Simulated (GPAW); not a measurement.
# Calculated records

**1T-NiCl2 monolayer in an electric field**

The cell holds 3 atoms: 2 Cl and 1 Ni. Its edges and angles: a = 3.498 Å, b = 3.498 Å, c = 20.622 Å, α = 90.0°, β = 90.0°, γ = 120.0°. Vacuum lies along c.

```xyz
3
Lattice="3.4983 0.0000 0.0000 -1.7491 3.0296 0.0000 0.0000 0.0000 20.6221" Properties=species:S:1:pos:R:3
Cl    1.7491    1.0099    9.0000
Ni    0.0000    0.0000   10.3111
Cl    0.0000    2.0197   11.6221
```

```
method                                                                              : GPAW, PAW setups; slab in vacuum (and 2 further levels or steps)
program                                                                             : GPAW 26.7.0
settings of one run                                                                 : mode pw, cutoff 400 eV, PBE, k mesh (9, 9), fermi-dirac smearing, smearing width 0.05 eV, nbands 160, dipole on, probe 6.8 Å, vac 9 Å, collinear spin, starting moments 0 2 0 μB
cost                                                                                : 9 runs, 40 min in all on 1 thread of Arm Neoverse V2, shared host (the runs of this entry)
notes                                                                               : One magnetic start was tried; another order may lie lower. The layer’s cell and atoms come from the relaxation; spin-orbit coupling and temperature are left out.
work function, upper and lower face (Fermi level placed in the gap by the smearing) : 6.033 and 6.040 eV
ionisation energy from the upper face (highest filled level on the mesh)            : 6.61 eV
electron affinity from the upper face (lowest empty Kohn-Sham level on the mesh)    : 5.39 eV
dipole along the normal                                                             : 4.0e-4 e Å
induced dipole per field                                                            : 0.237 e Å per V/Å
out-of-plane polarisability per area, α/(ε0 A)                                      : 4.05 Å
```

The field induces 0.237 e Å per V/Å, a polarisable thickness α/(ε0 A) of 4.05 Å beside 2.62 Å between the outermost nuclei. A perfect conductor would give the distance between its two image planes; a dielectric of thickness t gives t(1 - 1/ε). The levels nearest the Fermi level on the mesh lie 1.23 eV apart, so the slab is gapped there: the smearing puts the Fermi level inside the gap, and from either face the ionisation energy is the work function plus 0.58 eV. Both are Kohn-Sham levels on the mesh, and semilocal gaps are too small, so the affinity tends to come out too large and the ionisation energy too small.

[Logs are printed without paths, hosts, clocks, repeated set-up lines and the standing remarks that a program may print on its own settings, such as how far it seeks lower states.]

[Hosts, paths, dates, database ids (printed as entryN), source tags and the programs' standing remarks are cut or masked in the printed files.]
